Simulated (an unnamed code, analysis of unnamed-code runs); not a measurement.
# Moving an added hole between Cl sites in Cs2CeCl6 (P-3m1)

Question: does an added hole stay on the Cl atom where it is started in Cs2CeCl6 (P-3m1), and if so, how high is the barrier for a hop to another Cl site nearby? Model: a cell of 54 host atoms.

Main program and level: unnamed code; plane-wave PAW DFT, PBEsol+U; relaxation of all atoms of a supercell at fixed charge in a uniform background; PAW set soft_1.

In doubt: a part-filled 4f shell, where there is one, can sit in one of many states (step 3), so energies may not be the lowest and differences between runs may mislead; derivatives with an open 4f shell can jump between states (step 3), which bears on forces and vibrations.

**1. Set-up**

The cell holds 54 atoms: 12 Cs, 6 Ce and 36 Cl. Its edges and angles: a = 12.867 Å, b = 12.867 Å, c = 12.031 Å, α = 90.0°, β = 90.0°, γ = 120.0°. It derives from Cs2CeCl6 (space group P-3m1). Nearest the centre at fractional (0.751, 0.503, 0.750): Cl39 at 1.91 Å, Cl51 at 1.91 Å, Cs33 at 3.16 Å, Cs28 at 3.16 Å, Cl44 at 3.28 Å, Cl54 at 3.28 Å, Ce9 at 3.55 Å, Ce36 at 3.55 Å.

Hubbard terms: Ce f 5.0 eV, Cl p 7.0 eV. They were chosen, not fitted, to curb self-interaction in the shells named, the trial site's among them. The two sites are Cl51 and Cl39. The cell's shortest repeat is 12.0 Å.

**2. The cell without the carrier**

The neutral cell is relaxed first, from small random displacements, so that bond lengths and moments with the carrier can be set beside those of a relaxed cell without it.

Input file neutral.relax/input.yaml:

```yaml
crystal:
  lattice:
    - [11.14295286, 6.43338689, 0.0]
    - [-11.1429529, 6.4333868, 0.0]
    - [0.0, 0.0, 12.03139543]
  atoms:
    - { symbol: Cs, position: [0.0, 0.666667, 0.132033] }
    - { symbol: Cs, position: [0.333333, 0.333333, 0.132033] }
    - { symbol: Cs, position: [0.666667, 0.0, 0.132033] }
    - { symbol: Cs, position: [0.0, 0.333333, 0.367967] }
    - { symbol: Cs, position: [0.333333, 0.0, 0.367967] }
    - { symbol: Cs, position: [0.666667, 0.666667, 0.367967] }
    - { symbol: Ce, position: [0.0, 0.0, 0.0] }
    - { symbol: Ce, position: [0.333333, 0.666667, 0.0] }
    - { symbol: Ce, position: [0.666667, 0.333333, 0.0] }
    - { symbol: Cl, position: [0.169244, 0.169244, 0.380281] }
    - { symbol: Cl, position: [0.502577, 0.83591, 0.380281] }
    - { symbol: Cl, position: [0.83591, 0.502577, 0.380281] }
    - { symbol: Cl, position: [0.0, 0.830756, 0.380281] }
    - { symbol: Cl, position: [0.333333, 0.497423, 0.380281] }
    - { symbol: Cl, position: [0.666667, 0.16409, 0.380281] }
    - { symbol: Cl, position: [0.16409, 0.666667, 0.380281] }
    - { symbol: Cl, position: [0.497423, 0.333333, 0.380281] }
    - { symbol: Cl, position: [0.830756, 0.0, 0.380281] }
    - { symbol: Cl, position: [0.16409, 0.497423, 0.119719] }
    - { symbol: Cl, position: [0.497423, 0.16409, 0.119719] }
    - { symbol: Cl, position: [0.830756, 0.830756, 0.119719] }
    - { symbol: Cl, position: [0.0, 0.169244, 0.119719] }
    - { symbol: Cl, position: [0.333333, 0.83591, 0.119719] }
    - { symbol: Cl, position: [0.666667, 0.502577, 0.119719] }
    - { symbol: Cl, position: [0.169244, 0.0, 0.119719] }
    - { symbol: Cl, position: [0.502577, 0.666667, 0.119719] }
    - { symbol: Cl, position: [0.83591, 0.333333, 0.119719] }
    - { symbol: Cs, position: [0.0, 0.666667, 0.632033] }
    - { symbol: Cs, position: [0.333333, 0.333333, 0.632033] }
    - { symbol: Cs, position: [0.666667, 0.0, 0.632033] }
    - { symbol: Cs, position: [0.0, 0.333333, 0.867967] }
    - { symbol: Cs, position: [0.333333, 0.0, 0.867967] }
    - { symbol: Cs, position: [0.666667, 0.666667, 0.867967] }
    - { symbol: Ce, position: [0.0, 0.0, 0.5] }
    - { symbol: Ce, position: [0.333333, 0.666667, 0.5] }
    - { symbol: Ce, position: [0.666667, 0.333333, 0.5] }
    - { symbol: Cl, position: [0.169244, 0.169244, 0.880281] }
    - { symbol: Cl, position: [0.502577, 0.83591, 0.880281] }
    - { symbol: Cl, position: [0.83591, 0.502577, 0.880281] }
    - { symbol: Cl, position: [0.0, 0.830756, 0.880281] }
    - { symbol: Cl, position: [0.333333, 0.497423, 0.880281] }
    - { symbol: Cl, position: [0.666667, 0.16409, 0.880281] }
    - { symbol: Cl, position: [0.16409, 0.666667, 0.880281] }
    - { symbol: Cl, position: [0.497423, 0.333333, 0.880281] }
    - { symbol: Cl, position: [0.830756, 0.0, 0.880281] }
    - { symbol: Cl, position: [0.16409, 0.497423, 0.619719] }
    - { symbol: Cl, position: [0.497423, 0.16409, 0.619719] }
    - { symbol: Cl, position: [0.830756, 0.830756, 0.619719] }
    - { symbol: Cl, position: [0.0, 0.169244, 0.619719] }
    - { symbol: Cl, position: [0.333333, 0.83591, 0.619719] }
    - { symbol: Cl, position: [0.666667, 0.502577, 0.619719] }
    - { symbol: Cl, position: [0.169244, 0.0, 0.619719] }
    - { symbol: Cl, position: [0.502577, 0.666667, 0.619719] }
    - { symbol: Cl, position: [0.83591, 0.333333, 0.619719] }
basis:
  ecutwfc: 420
  xc_grid: 2
hamiltonian:
  xc: pbesol
  hubbard:
    sites:
      - { species: Ce, l: f, u_eff: 5.0 }
      - { species: Cl, l: p, u_eff: 7.0 }
    projectors: ortho-atomic
  pseudopotentials: { kind: paw, paw: { folder: soft_1 }, xc_functional: pbe }
kpoints:
  mp_grid: { grid: [1, 1, 1] }
scf:
  occupations: { method: fermi_dirac, width: 0.01 }
  max_iter: 120
  lower_state_search: "off"
output:
  forces: true
relax:
  f_tol: 0.02
  max_steps: 70
  random_displacement: { amplitude: 0.04, seed: 1233 }
checkpoint:
  write: "../neutral.relax.run"
  compress: false
  write_wavefunctions: true
  write_every: 100000
```

Launch:

```
$ dft run input.yaml --threads 4 --pin off --max-ram 17899MiB --backend cpu --events-out ev --progress --plain --runs-dir out
```

Numbers of over 12 decimals in the logs are rounded to 6 here.

Log:

```text
[... repeated set-up lines and file paths are left out, and long positions are rounded to six places ...]
Engine: dft, aarch64-unknown-linux-gnu
Pseudopotentials: kind: paw
Pseudopotential: Cs, paw, valence charge 9, recommended cutoff 420 eV (normal), soft_1/Cs.paw
Pseudopotential: Ce, paw, valence charge 12, recommended cutoff 420 eV (normal), soft_1/Ce.paw
Pseudopotential: Cl, paw, valence charge 7, recommended cutoff 420 eV (normal), soft_1/Cl.paw
Functional definition: PBEsol
  exchange = pbesol_x
  correlation = pbesol_c
Crystal: 54 atoms, lattice volume = 1724.988 Å³
Basis set: ecut = 420 eV, 33845 PW (Γ), exchange–correlation on 180×180×162 points (8 copies of the dense FFT grid, shifted against one another)
Bands: 270, of which v1, the nominal top of the filled ones, is band 216 counted from 1 (215 counted from 0)
Symmetry: 1 space group operations
k-points: 1
Non-local potential: Cs, projectors of the file, l = 0: 3, l = 1: 2, l = 2: 2, l = 3: 2
Non-local potential: Ce, projectors of the file, l = 0: 3, l = 1: 2, l = 2: 2, l = 3: 3
Non-local potential: Cl, projectors of the file, l = 0: 2, l = 1: 2, l = 2: 1
PAW form: soft (Blöchl's): semilocal exchange-correlation on the pseudo side does not see the compensation charge
PAW frozen core: Cs, regenerated for the run's functional, and the local potential with it (the file was generated under x = pbe(κ = 0.804, μ = 0.219515), c = pbe(β = 0.066725))
PAW frozen core: Ce, regenerated for the run's functional, and the local potential with it (the file was generated under x = pbe(κ = 0.804, μ = 0.219515), c = pbe(β = 0.066725))
[...]
[... 2 atoms left out ...]
  atom  36  Ce    -0.00050587    -0.00026580     0.00029970
  [... 2 atoms left out ...]
  atom  39  Cl     0.00073321     0.00008640     0.00032616
  atom  40  Cl     0.00032527     0.00006317     0.00003665
  [... 3 atoms left out ...]
  atom  44  Cl     0.00002971     0.00029497     0.00077383
  [... 3 atoms left out ...]
  atom  48  Cl     0.00000350     0.00048745    -0.00066699
  [... 2 atoms left out ...]
  atom  51  Cl    -0.00053361    -0.00043814    -0.00072351
[...]
atom  54  Cl    -0.00055902     0.00039849    -0.00085812
  max |Σ_I F_I| component: 5.72e-6 eV/Å
--- Band table (eV) ---
  k-point 0: bands = ["-33.9185", "-33.9126", "-33.9125", "-33.9109", [... 262 left out ...] "5.8507", "5.8507", "5.8507", "5.8643"]
Occupation matrices written to <dir>
--- Relaxed structure (4 steps of the walk, 4 accepted, 0 SCFs on fresh bases) ---
  F+E_penalty+E_count = -144172.54735241 eV   max|allowed force component| = 2.124e-3 eV/Å
  atoms:
    - { symbol: Cs, position: [-9.056487789971257e-5, 0.666599, 0.141093] }
    - { symbol: Cs, position: [0.333223, 0.333190, 0.141136] }
[...]
- { symbol: Ce, position: [0.666517, 0.333231, -0.000358] }
[...]
- { symbol: Cs, position: [-8.428383563546804e-5, 0.666428, 0.641124] }
[...]
- { symbol: Cs, position: [0.666523, 0.666567, 0.858089] }
[...]
- { symbol: Ce, position: [0.666654, 0.333144, 0.499644] }
[...]
- { symbol: Cl, position: [0.838272, 0.505609, 0.879756] }
    - { symbol: Cl, position: [0.000293, 0.827902, 0.879958] }
    [... 3 atoms left out ...]
    - { symbol: Cl, position: [0.494045, 0.332465, 0.879761] }
    [... 3 atoms left out ...]
    - { symbol: Cl, position: [0.827965, 0.827377, 0.619473] }
    [... 2 atoms left out ...]
    - { symbol: Cl, position: [0.666212, 0.504980, 0.619561] }
    [... 2 atoms left out ...]
    - { symbol: Cl, position: [0.838832, 0.333346, 0.619538] }
[key lines of the parts left out:]
SCF converged after 9 iterations
Free energy (F): -144172.547352 eV
Fermi energy:    0.668219 eV
```

It took 73 s on 4 threads of Arm Neoverse V1, shared host; peak memory 1.9 GiB.

The largest displacement from an ideal site is 0.114 Å.

**3. The hole on the first site**

The nearest neighbour or neighbours of the site start displaced and the site's starting moment is changed by the carrier's spin, since a carrier doesn't trap itself in the undistorted lattice.

Input file A.relax/input.yaml:

```yaml
crystal:
  lattice:
    - [11.14295286, 6.43338689, 0.0]
    - [-11.1429529, 6.4333868, 0.0]
    - [0.0, 0.0, 12.03139543]
  atoms:
    - { symbol: Cs, position: [-9.1e-05, 0.666599, 0.141093] }
    - { symbol: Cs, position: [0.333223, 0.33319, 0.141136] }
    - { symbol: Cs, position: [0.666513, -0.000174, 0.141152] }
    - { symbol: Cs, position: [-8.2e-05, 0.333111, 0.358108] }
    - { symbol: Cs, position: [0.333214, -0.000212, 0.358108] }
    - { symbol: Cs, position: [0.666656, 0.666487, 0.358196] }
    - { symbol: Ce, position: [-0.000173, -0.000179, -0.000285] }
    - { symbol: Ce, position: [0.333194, 0.666464, -0.000561] }
    - { symbol: Ce, position: [0.666517, 0.333231, -0.000358] }
    - { symbol: Cl, position: [0.171894, 0.172205, 0.380009] }
    - { symbol: Cl, position: [0.505316, 0.838921, 0.379878] }
    - { symbol: Cl, position: [0.83868, 0.505646, 0.380031] }
    - { symbol: Cl, position: [0.000656, 0.828063, 0.380048] }
    - { symbol: Cl, position: [0.333682, 0.494557, 0.379677] }
    - { symbol: Cl, position: [0.667191, 0.161408, 0.379637] }
    - { symbol: Cl, position: [0.16112, 0.666108, 0.379418] }
    - { symbol: Cl, position: [0.494335, 0.332868, 0.379921] }
    - { symbol: Cl, position: [0.8277, -0.00046, 0.380059] }
    - { symbol: Cl, position: [0.161437, 0.494014, 0.119284] }
    - { symbol: Cl, position: [0.494691, 0.160923, 0.119546] }
    - { symbol: Cl, position: [0.828089, 0.827541, 0.119727] }
    - { symbol: Cl, position: [-0.000829, 0.171677, 0.119453] }
    - { symbol: Cl, position: [0.332914, 0.838511, 0.119173] }
    - { symbol: Cl, position: [0.6659, 0.50511, 0.119367] }
    - { symbol: Cl, position: [0.172281, 0.000362, 0.119451] }
    - { symbol: Cl, position: [0.505688, 0.667192, 0.119235] }
    - { symbol: Cl, position: [0.839075, 0.334091, 0.119451] }
    - { symbol: Cs, position: [-8.4e-05, 0.666428, 0.641124] }
    - { symbol: Cs, position: [0.333299, 0.333144, 0.64108] }
    - { symbol: Cs, position: [0.666581, -0.000162, 0.641135] }
    - { symbol: Cs, position: [-0.000161, 0.333134, 0.858263] }
    - { symbol: Cs, position: [0.333266, -0.000188, 0.858154] }
    - { symbol: Cs, position: [0.666523, 0.666567, 0.858089] }
    - { symbol: Ce, position: [-7.0e-06, -0.000136, 0.499857] }
    - { symbol: Ce, position: [0.33325, 0.666463, 0.499495] }
    - { symbol: Ce, position: [0.666664, 0.320231, 0.490418] }
    - { symbol: Cl, position: [0.17166, 0.172262, 0.879944] }
    - { symbol: Cl, position: [0.504899, 0.838722, 0.879388] }
    - { symbol: Cl, position: [0.838272, 0.505609, 0.879756] }
    - { symbol: Cl, position: [0.000293, 0.827902, 0.879958] }
    - { symbol: Cl, position: [0.333703, 0.494561, 0.879677] }
    - { symbol: Cl, position: [0.667066, 0.161237, 0.880037] }
    - { symbol: Cl, position: [0.160626, 0.665853, 0.879836] }
    - { symbol: Cl, position: [0.494045, 0.332465, 0.879761] }
    - { symbol: Cl, position: [0.827297, -0.000922, 0.879938] }
    - { symbol: Cl, position: [0.161188, 0.494167, 0.619229] }
    - { symbol: Cl, position: [0.494703, 0.160591, 0.61927] }
    - { symbol: Cl, position: [0.827965, 0.827377, 0.619473] }
    - { symbol: Cl, position: [-0.000438, 0.171754, 0.619696] }
    - { symbol: Cl, position: [0.332553, 0.838241, 0.619305] }
    - { symbol: Cl, position: [0.666212, 0.50498, 0.619561], spin: 1.0 }
    - { symbol: Cl, position: [0.172319, 0.000378, 0.619761] }
    - { symbol: Cl, position: [0.505507, 0.666697, 0.619308] }
    - { symbol: Cl, position: [0.838832, 0.333346, 0.619538] }
total_charge: 1
basis:
  ecutwfc: 420
  xc_grid: 2
hamiltonian:
  xc: pbesol
  hubbard:
    sites:
      - { species: Ce, l: f, u_eff: 5.0 }
      - { species: Cl, l: p, u_eff: 7.0 }
    projectors: ortho-atomic
  pseudopotentials: { kind: paw, paw: { folder: soft_1 }, xc_functional: pbe }
kpoints:
  mp_grid: { grid: [1, 1, 1] }
magnetization:
  spin_polarized: true
  initial_magnetization: 1
  spin_locking: { lock_magnetization: hard }
scf:
  occupations: { method: fermi_dirac, width: 0.01 }
  max_iter: 120
  lower_state_search: "off"
output:
  forces: true
relax:
  f_tol: 0.015
  max_steps: 70
  escape_saddle: false
checkpoint:
  write: "../A.relax.run"
  compress: false
  write_wavefunctions: true
  write_every: 100000
```

Log:

```text
[...]
Crystal: 54 atoms, lattice volume = 1724.988 Å³
Basis set: ecut = 420 eV, 33845 PW (Γ), exchange–correlation on 180×180×162 points (8 copies of the dense FFT grid, shifted against one another)
Bands: 270, of which v1, the nominal top of the filled ones, is band 216 counted from 1 (215 counted from 0)
Symmetry: 1 space group operations
[...]
k-points: 1
[...]
Starting moments: Σ|m| = 1 μB on 1 of 54 sites
[...]
SCF iter   1: F=—  HF=-144177.376906 eV  |F-HF|=—  |Δ(HF+E_count)|=         —  Δρ=1.88e-2 (↑1.81e-2 ↓1.88e-2)  dr2=2.99e1  dr2_m=1.31e-1  M=1.000 μB ∫|m|=1.230 μB  β_m=0.30  ethr=3.10e-3  ⟨swp⟩=6.0  Hψ=2171  notcnv=0
[...]
spin=Collinear: Resta preconditioning applied to the charge; magnetization (m = ρ↑ − ρ↓) channel mixes plain (no charge-response kernel on spin).
SCF iter   2: F=—  HF=-144175.122796 eV  |F-HF|=—  |Δ(HF+E_count)|=    2.25e0  Δρ=1.27e-2 (↑1.17e-2 ↓1.27e-2)  dr2=1.58e1  dr2_m=8.81e-2  M=1.000 μB ∫|m|=1.367 μB  β_m=0.60  ethr=3.10e-3  ⟨swp⟩=3.0  Hψ=959  notcnv=0  defer=24
[...]
SCF iter  19: F=-144173.325509 eV  HF=-144173.325512 eV  |F-HF|=2.09e-6  |Δ(HF+E_count)|=   3.64e-9  Δρ=5.01e-6 (↑5.01e-6 ↓4.51e-6)  dr2=2.65e-6  dr2_m=1.14e-8  M=1.000 μB ∫|m|=1.073 μB  ethr=1.31e-9  ⟨swp⟩=4.0  Hψ=1413  notcnv=0
SCF 1 converged in 19 iterations: F = -144173.325509 eV  dr2 = 2.65e-6
[...]
relax step   1: F+E_penalty+E_count = -144173.32550944 eV  Δ(F+E_penalty+E_count) = +0.000e0 eV  max|allowed force component| = 1.056e0 eV/Å  Δτ_max = 0.0000 Å  (19 SCF iters, dr2 threshold 5.63e-6 eV, accepted)
[...]
relax step   2: F+E_penalty+E_count = -144173.81255536 eV  Δ(F+E_penalty+E_count) = -4.870e-1 eV  max|allowed force component| = 4.900e-1 eV/Å  Δτ_max = 0.1979 Å  (14 SCF iters, dr2 threshold 6.97e-5 eV, accepted)
relax step   3: F+E_penalty+E_count = -144173.95409007 eV  Δ(F+E_penalty+E_count) = -1.415e-1 eV  max|allowed force component| = 1.649e-1 eV/Å  Δτ_max = 0.1462 Å  (14 SCF iters, dr2 threshold 1.50e-5 eV, accepted)
relax step   4: F+E_penalty+E_count = -144173.98261427 eV  Δ(F+E_penalty+E_count) = -2.852e-2 eV  max|allowed force component| = 4.993e-2 eV/Å  Δτ_max = 0.1121 Å  (13 SCF iters, dr2 threshold 3.08e-6 eV, accepted)
relax step   5: F+E_penalty+E_count = -144173.99370627 eV  Δ(F+E_penalty+E_count) = -1.109e-2 eV  max|allowed force component| = 4.577e-2 eV/Å  Δτ_max = 0.0655 Å  (13 SCF iters, dr2 threshold 2.28e-7 eV, accepted)
relax step   6: F+E_penalty+E_count = -144173.99836970 eV  Δ(F+E_penalty+E_count) = -4.663e-3 eV  max|allowed force component| = 5.365e-2 eV/Å  Δτ_max = 0.0613 Å  (14 SCF iters, accepted)
relax step   7: F+E_penalty+E_count = -144174.00057348 eV  Δ(F+E_penalty+E_count) = -2.204e-3 eV  max|allowed force component| = 3.092e-2 eV/Å  Δτ_max = 0.0210 Å  (8 SCF iters, dr2 threshold 2.42e-6 eV, accepted)
relax step   8: F+E_penalty+E_count = -144174.00130527 eV  Δ(F+E_penalty+E_count) = -7.318e-4 eV  max|allowed force component| = 9.935e-3 eV/Å  Δτ_max = 0.0092 Å  (8 SCF iters, dr2 threshold 3.18e-7 eV, accepted)
iter 1 solved again at ethr=3.03e-11 eV; its pass at ethr=3.10e-3 eV (dr2=1.30e-7 eV) is discarded
[...]
SCF iter   2: F=-144174.001305 eV  HF=-144174.001305 eV  |F-HF|=2.08e-8  |Δ(HF+E_count)|=   1.03e-8  Δρ=6.42e-7 (↑5.27e-7 ↓6.42e-7)  dr2=4.55e-8  dr2_m=6.70e-10  M=1.000 μB ∫|m|=1.068 μB  ethr=2.32e-11  ⟨swp⟩=2.0  Hψ=1420  notcnv=0
SCF 9 converged in 2 iterations: F = -144174.001305 eV  dr2 = 4.55e-8
relax step   9: F+E_penalty+E_count = -144174.00130533 eV  Δ(F+E_penalty+E_count) = -6.624e-8 eV  max|allowed force component| = 9.896e-3 eV/Å  Δτ_max = 0.0000 Å  (2 SCF iters, accepted)
NSCF: frozen V_eff on 1 k-points
[...]
SCF converged after 2 iterations
Magnetization: 1.0000 μB (216.0000 up, 215.0000 down)
Absolute magnetization: 1.0693 μB (∫|ρ↑−ρ↓|, with the PAW one-centre terms)
[...]
Per-site moments (μB) at R_I (Å): [(5.847349404358246e-5, 1.441940), (5.800581222000978e-5, 1.442198), (6.188001215673272e-6, 1.423583), [... 51 left out ...]
Free energy (F): -144174.001305 eV
[...]
Internal energy: -144174.001305 eV  (E = F + TS)
E sigma→0 (E₀):  -144174.001305 eV
Fermi energy:    0.502422 (↑ 0.504059, ↓ 0.501230) eV
[...]
--- Forces (eV/Å), atoms counted from 1 ---
  atom   1  Cs     0.00024061     0.00107943    -0.00084788
  atom   2  Cs    -0.00084178    -0.00068269    -0.00074412
  [... 6 atoms left out ...]
  atom   9  Ce     0.00066235    -0.00052481     0.00438510
  [... 18 atoms left out ...]
  atom  28  Cs    -0.00149298     0.00131610     0.00236249
  [... 4 atoms left out ...]
  atom  33  Cs    -0.00095722     0.00062779    -0.00109814
  [... 2 atoms left out ...]
  atom  36  Ce    -0.00778519     0.00430541    -0.00989688
  [... 2 atoms left out ...]
  atom  39  Cl     0.00138193     0.00132421    -0.00196647
  atom  40  Cl     0.00054241    -0.00251025     0.00138565
  [... 3 atoms left out ...]
  atom  44  Cl    -0.00049185    -0.00162453    -0.00186183
  [... 3 atoms left out ...]
  atom  48  Cl    -0.00052074    -0.00177747     0.00223212
  [... 2 atoms left out ...]
  atom  51  Cl     0.00063359    -0.00020053     0.00604763
  [... 2 atoms left out ...]
  atom  54  Cl     0.00465223    -0.00021480     0.00395426
  max |Σ_I F_I| component: 5.85e-5 eV/Å
--- Band table (eV) ---
[...]
Occupation matrices written to <dir>
--- Relaxed structure (9 steps of the walk, 9 accepted, 0 SCFs on fresh bases) ---
  F+E_penalty+E_count = -144174.00130533 eV   max|allowed force component| = 9.896e-3 eV/Å
  atoms:
    - { symbol: Cs, position: [0.001188, 0.668040, 0.139890] }
    - { symbol: Cs, position: [0.331995, 0.333343, 0.139881] }
    [... 6 atoms left out ...]
    - { symbol: Ce, position: [0.666565, 0.333970, 0.000949] }
    [... 18 atoms left out ...]
    - { symbol: Cs, position: [0.015315, 0.673684, 0.642671] }
    [... 4 atoms left out ...]
    - { symbol: Cs, position: [0.666574, 0.679624, 0.877647] }
    [... 2 atoms left out ...]
    - { symbol: Ce, position: [0.666715, 0.320472, 0.480852] }
    [... 2 atoms left out ...]
    - { symbol: Cl, position: [0.832515, 0.502872, 0.872966] }
    - { symbol: Cl, position: [-0.000340, 0.827829, 0.879600] }
    [... 3 atoms left out ...]
    - { symbol: Cl, position: [0.499883, 0.335509, 0.872967] }
    [... 3 atoms left out ...]
    - { symbol: Cl, position: [0.826351, 0.811454, 0.612525] }
    [... 2 atoms left out ...]
    - { symbol: Cl, position: [0.666026, 0.502217, 0.654243] }
    [... 2 atoms left out ...]
    - { symbol: Cl, position: [0.833316, 0.335073, 0.613740] }
```

The job ended after 6 min (4 threads; peak memory 2.9 GiB).

Relaxation path:

| step | energy less that of the first step (eV) | largest force component (eV/Å) |
| --- | --- | --- |
| 1 | 0.0000 | 1.0561 |
| 2 | -0.4870 | 0.4900 |
| 3 | -0.6286 | 0.1649 |
| 4 | -0.6571 | 0.0499 |
| 5 | -0.6682 | 0.0458 |
| 6 | -0.6729 | 0.0537 |
| 7 | -0.6751 | 0.0309 |
| 8 | -0.6758 | 0.0099 |
| 9 | -0.6758 | 0.0099 |

The atoms that moved most (Å):

| atom | dx | dy | dz | length |
| --- | --- | --- | --- | --- |
| Cl51 | 0.029 | -0.019 | 0.417 | 0.419 |
| Cl12 | -0.307 | 0.066 | 0.216 | 0.381 |
| Cl17 | -0.211 | 0.230 | 0.216 | 0.380 |
| Cs33 | -0.145 | 0.084 | 0.235 | 0.289 |
| Cs6 | -0.135 | 0.074 | -0.161 | 0.223 |
| Cl53 | 0.179 | -0.083 | -0.083 | 0.214 |
| Cl48 | 0.159 | -0.113 | -0.084 | 0.212 |
| Cl15 | 0.099 | -0.054 | -0.167 | 0.202 |

The moves above count from the input, in which the site's nearest neighbours were already displaced; the distances below compare with the cell without the carrier.

Distances from Cl51 without and with the hole:

| atom | without (Å) | with (Å) |
| --- | --- | --- |
| Ce36 | 2.64 | 3.14 |
| Cl39 | 3.83 | 3.39 |
| Cl44 | 3.84 | 3.39 |
| Cl53 | 3.59 | 3.48 |
| Cl48 | 3.59 | 3.48 |

The largest changes of the moments are 0.88 μB on Cl51, 0.01 μB on Cl39 and 0.01 μB on Cl44. The largest part sits on the chosen site.

[end of part 1 of 2]

[Logs are printed without paths, hosts, clocks, repeated set-up lines and the standing remarks that a program may print on its own settings, such as how far it seeks lower states.]

[Hosts, paths, dates, database ids (printed as entryN), source tags and the programs' standing remarks are cut or masked in the printed files.]
